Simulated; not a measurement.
# Screened interactions in Tl2AuF6 (started from the K2PtCl6 type) (Fm-3m), part 2 of 2

Aim: U, U′ and J for the Au eg shell of Tl2AuF6 (started from the K2PtCl6 type) (Fm-3m).

Non-magnetic PBEsol, then constrained RPA, plane waves, PAW.

So far: The structure; PBEsol bands and orbital weights.

The structure was built from a prototype and need not be the compound's stable phase.

## 3. Constrained RPA: Au eg, bands v1 to c1, 4×4×4 mesh, medium accuracy

Constrained RPA screens the interaction with every transition except those inside the target bands, which a later many-body model would treat itself.

This step: constrained RPA on PBEsol, plane waves, PAW.

input.yaml

```yaml
crystal:
  lattice:
    - [4.27515825, 0.0, 4.27515825]
    - [4.27515825, 4.27515825, 0.0]
    - [0.0, 4.27515825, 4.27515825]
  atoms:
    - { symbol: Tl, position: [0.25, 0.25, 0.25] }
    - { symbol: Tl, position: [0.75, 0.75, 0.75] }
    - { symbol: Au, position: [0.0, 0.0, 0.0] }
    - { symbol: F, position: [0.234818491, 0.234818491, 0.765181509] }
    - { symbol: F, position: [0.765181509, 0.765181509, 0.234818491] }
    - { symbol: F, position: [0.234818491, 0.765181509, 0.234818491] }
    - { symbol: F, position: [0.765181509, 0.234818491, 0.765181509] }
    - { symbol: F, position: [0.765181509, 0.234818491, 0.234818491] }
    - { symbol: F, position: [0.234818491, 0.765181509, 0.765181509] }
kpoints:
  mp_grid: { grid: [8, 8, 8] }
hamiltonian:
  xc: pbesol
scf:
  occupations: { method: gaussian, width: 0.08 }
  n_extra_bands: 19
  max_iter: 150
  lower_state_search: "off"
output:
  crpa:
    kmesh: [4, 4, 4]
    target_bands: [v1, c1]
    projections: [{ species: Au, l: d, shell: 5, orbitals: [dz2, dx2-y2] }]
  local_orbitals:
    kmesh: [8, 8, 8]
    orbitals: [{ species: Au, l: d, shell: 5, orbitals: [dz2, dx2-y2] }]
    window: { bands: [v1, c1] }
    seedname: lo
```

The run is started by

```bash
$ dft run input.yaml --threads 4 --pin off --max-ram 14745MiB --backend cpu --events-out ev --progress --plain --runs-dir out
```

Numbers of over 12 decimals in the logs are rounded to 6 here.

The program printed:

```text
[...]
Crystal: 9 atoms, lattice volume = 156.274 Å³
Basis set: ecut = 420 eV, 3119 PW (Γ)
Bands: 63, of which v1, the nominal top of the filled ones, is band 44 counted from 1 (43 counted from 0)
Symmetry: 48 space group operations
[...]
k-points: 29 of 512
[...]
SCF iter   1: F=—  HF=-40396.204156 eV  |F-HF|=—  |Δ(HF+E_count)|=         —  Δρ=1.39e-2  dr2=2.11e-1  ethr=1.77e-3  ⟨swp⟩=5.5  Hψ=7055  notcnv=0  defer=242
[...]
SCF iter   9: F=-40396.157039 eV  HF=-40396.157039 eV  |F-HF|=3.94e-8  |Δ(HF+E_count)|=   4.07e-7  Δρ=2.10e-6  dr2=1.26e-8  ethr=1.15e-10  ⟨swp⟩=12.8  Hψ=8972  notcnv=0
SCF 1 converged in 9 iterations: F = -40396.157039 eV  dr2 = 1.26e-8
[...]
NSCF: frozen V_eff on 32 k-points
[...]
cRPA screening: q 1/64
cRPA screening: q 2/64
cRPA screening: q 10/64 (q-point 3)
cRPA screening: q 14/64 (q-point 6)
cRPA screening: q 20/64 (q-point 7)
cRPA screening: q 44/64 (q-point 8)
cRPA screening: q 56/64 (q-point 11)
cRPA screening: q 59/64 (q-point 28)
SCF converged after 9 iterations
Free energy (F): -40396.157039 eV
[...]
Internal energy: -40396.134995 eV  (E = F + TS)
E sigma→0 (E₀):  -40396.146017 eV
Entropy (-TS):   -0.022044 eV (-2.449 meV/atom)
Fermi energy:    5.347439 eV
[...]
--- Band table (eV; the first three rows and the last of 29) ---
  k-point 0: bands = [... 40 lower, 2.5752, 2.5752, 2.5752, 5.5781, 5.5781, 10.7560, 10.7560, 10.7560, ... 15 higher]
  k-point 1: bands = [... 40 lower, 2.6303, 2.6303, 2.9173, 5.5590, 5.5590, 10.5435, 10.7291, 10.7291, ... 15 higher]
  k-point 2: bands = [... 40 lower, 2.7412, 2.7412, 3.3433, 5.5133, 5.5133, 10.0560, 10.5679, 10.6877, ... 15 higher]
  k-point 28: bands = [... 40 lower, 3.0815, 3.8750, 3.8750, 5.2411, 5.4875, 8.6612, 9.1809, 10.5835, ... 15 higher]
--- cRPA (band scheme, projected local orbitals): target bands 44..45 (1-based), 2 Wannier function(s), 4×4×4 mesh, 90 bands' worth read of 95 solved, ecut_chi 136.0 eV, v(q+G=0) probe_charge, pair densities all_electron ---
  bands read: the sum over 90 bands ends inside a degenerate multiplet in 1 slot, whose members it reads at an even weight; the widest, k=0: bands 89 to 91 (counted from 1) at 2/3 each
  χ-basis size per q: N_G = 537..588
  window electrons = 1.0000, filled by tetrahedron_uncorrected; constrained ε̄⁻¹(q = 0, 0) head = 0.330189; min gauge Gram eig = 0.4250
  Kanamori averages over each shell's own Wannier functions (sites counted from 0, functions from 1):
    Site 2, 5D, 2 of 5 d orbitals (Wannier functions 1, 2; wannier90's mr 1, 4):
      screened: U = 4.0795 eV, U' = 3.3418 eV, J = 0.3688 eV
      screened, to within: U = 4.7e-3 eV, U' = 4.7e-3 eV, J = 4.9e-4 eV
      bare: V = 10.8597 eV, V' = 9.3097 eV, J = 0.7750 eV
  Hermiticity witness max|P − P†| over intra, direct and exchange elements: 8.88e-16 eV (screened), 5.39e-25 eV (bare)
  Reality witness max|Im| over intra, direct and exchange elements: 9.06e-21 eV (screened), 1.50e-20 eV (bare)
```

Elapsed: 2.1 min, on 4 threads of Arm Neoverse V1, shared host; peak memory 1.3 GiB.

Numbers from this step:

| Quantity | Value |
| --- | --- |
| U | 4.080 eV |
| U prime (inter-orbital) | 3.342 eV |
| J | 0.3688 eV |
| bare V | 10.86 eV |
| bare J | 0.7750 eV |
| stated bound on U | 0.004663 eV |
| U over bare V | 0.3757 |
| electrons in the window | 1.0000 |
| head of the constrained inverse dielectric matrix | 0.3302 |
| least eigenvalue of the projection's overlap | 0.4250 |
| target functions | 2 |
| bands in the sums | 90 |
| r.m.s. miss of the model bands | 3.90e-5 eV |
| width of the target bands | 0.4792 eV |
| weight of the projected orbitals in the window | 0.4324 |

On the Au eg shell, screening brings the on-site interaction from 10.9 eV down to U = 4.08 eV.

Kanamori averages over each shell's functions. Crpa shells, by row:

| site | element | shell | orbitals | U (eV) | U' (eV) | J (eV) | bare V (eV) | bare V' (eV) | bare J (eV) | bound on U (eV) |
| --- | --- | --- | --- | --- | --- | --- | --- | --- | --- | --- |
| 3 | Au | 5D | 2 | 4.08 | 3.342 | 0.3688 | 10.86 | 9.31 | 0.775 | 0.004663 |

Density-density elements U_iijj, eV. U matrix, by row:

| orbital | Au3 dz2 | Au3 dx2-y2 |
| --- | --- | --- |
| Au3 dz2 | 4.08 | 3.342 |
| Au3 dx2-y2 | 3.342 | 4.08 |

Exchange elements U_ijji, eV. J matrix, by row:

```
   orbital  Au3 dz2  Au3 dx2-y2
   Au3 dz2        -       0.369
Au3 dx2-y2    0.369           -
```

Projected local orbitals of the target window. Electronic bands along the path, in eV, zero at the Fermi level; # counts the bands kept:

```
    point     #1    #2
        Γ   0.23  0.23
  halfway   0.03  0.23
        X  -0.25  0.23
  halfway  -0.21  0.21
        U  -0.13  0.17
jump to K  -0.13  0.17
  halfway   0.12  0.15
        Γ   0.23  0.23
  halfway   0.17  0.17
        L   0.10  0.10
  halfway   0.00  0.12
        W  -0.11  0.14
  halfway  -0.18  0.19
        X  -0.25  0.23
```

The same for Kohn-Sham, solved directly:

```csv
point,#1,#2
Γ,0.23,0.23
X,-0.25,0.23
U,-0.13,0.17
K,-0.13,0.17
Γ,0.23,0.23
L,0.10,0.10
W,-0.11,0.14
X,-0.25,0.23
```

The first set of electronic bands as a text plot (rows in eV):

```
    0.2 |***************            ******                     **
    0.2 |  *            *         ***     *                   *
    0.2 |                *       ***       *                 *
    0.2 |   *             *                 *               *
    0.1 |                  *    **           *           ***
    0.1 |                   *   *             **     ****
    0.1 |    **              ***                *****
    0.1 |                                          *
    0.1 |                    **                     *
    0.0 |
    0.0 |      *                                     *
    0.0 |                   *                         *
    0.0 |
    0.0 |       *                                      *
   -0.1 |                  *                            *
   -0.1 |
   -0.1 |                                                *
   -0.1 |        *        *                               **
   -0.1 |                *                                  *
   -0.2 |                                                    *
   -0.2 |         **    *
   -0.2 |                                                     *
   -0.2 |              *
   -0.2 |           ***                                        **
         Γ           X  U|K            Γ         L        W     X
```

Onsite levels, by row:

```
   orbital  level less Fermi level (eV)
   Au3 dz2                       0.0811
Au3 dx2-y2                       0.0811
```

Largest distinct elements between sites. Hoppings, by row:

| from | to | cell | distance (Å) | t (eV) |
| --- | --- | --- | --- | --- |
| Au3 dx2-y2 | Au3 dx2-y2 | 0 1 0 | 6.046 | 0.043 |
| Au3 dz2 | Au3 dz2 | -1 0 0 | 6.046 | 0.0287 |
| Au3 dx2-y2 | Au3 dz2 | -1 0 0 | 6.046 | -0.0248 |
| Au3 dz2 | Au3 dz2 | 0 1 0 | 6.046 | -0.0143 |
| Au3 dz2 | Au3 dz2 | -1 1 -1 | 8.55 | -0.0069 |
| Au3 dx2-y2 | Au3 dx2-y2 | 1 -1 -1 | 8.55 | -0.0054 |
| Au3 dz2 | Au3 dz2 | 1 1 -1 | 8.55 | -0.0025 |
| Au3 dx2-y2 | Au3 dz2 | 1 1 -1 | 8.55 | 0.0025 |
| Au3 dx2-y2 | Au3 dx2-y2 | 1 -1 1 | 8.55 | -0.0011 |
| Au3 dx2-y2 | Au3 dx2-y2 | 0 1 -2 | 10.47 | 5.00e-4 |
| Au3 dz2 | Au3 dx2-y2 | 0 2 -1 | 10.47 | 4.00e-4 |
| Au3 dz2 | Au3 dz2 | 1 -1 2 | 13.52 | 3.00e-4 |

## 4. Summary of results

* Au eg: U 4.08 eV, U′ 3.34 eV, J 0.37 eV, bare V 10.9 eV
* method: constrained RPA on non-magnetic PBEsol, 4×4×4 mesh, static; search for lower states off

For Au eg, screening cuts the on-site interaction from 10.86 eV to 4.08 eV. U − 2J differs from U′ by +0.00 eV, so the Kanamori relation holds well. U is 8.5 times the width of the target bands. The parent state is non-magnetic and the interaction static (zero frequency); U depends on the window and the orbitals, so it belongs to this model alone. The bands cross the Fermi level under this constraint, which need not be the crystal's state: magnetic order, correlation or a lattice distortion may open a gap. Spin-orbit coupling, which is strong for atoms this heavy, is left out.

[Paths, hosts, dates, memory and timing lines, banners, echoed tables and standing remarks are left out of the program output.]

[Logs are printed without paths, hosts, clocks, repeated set-up lines and the standing remarks that a program may print on its own settings, such as how far it seeks lower states.]

[Runs of the session that timed out or met a known fault of the program may be left out.]

[Hosts, paths, dates, database ids (printed as entryN), source tags and the programs' standing remarks are cut or masked in the printed files.]
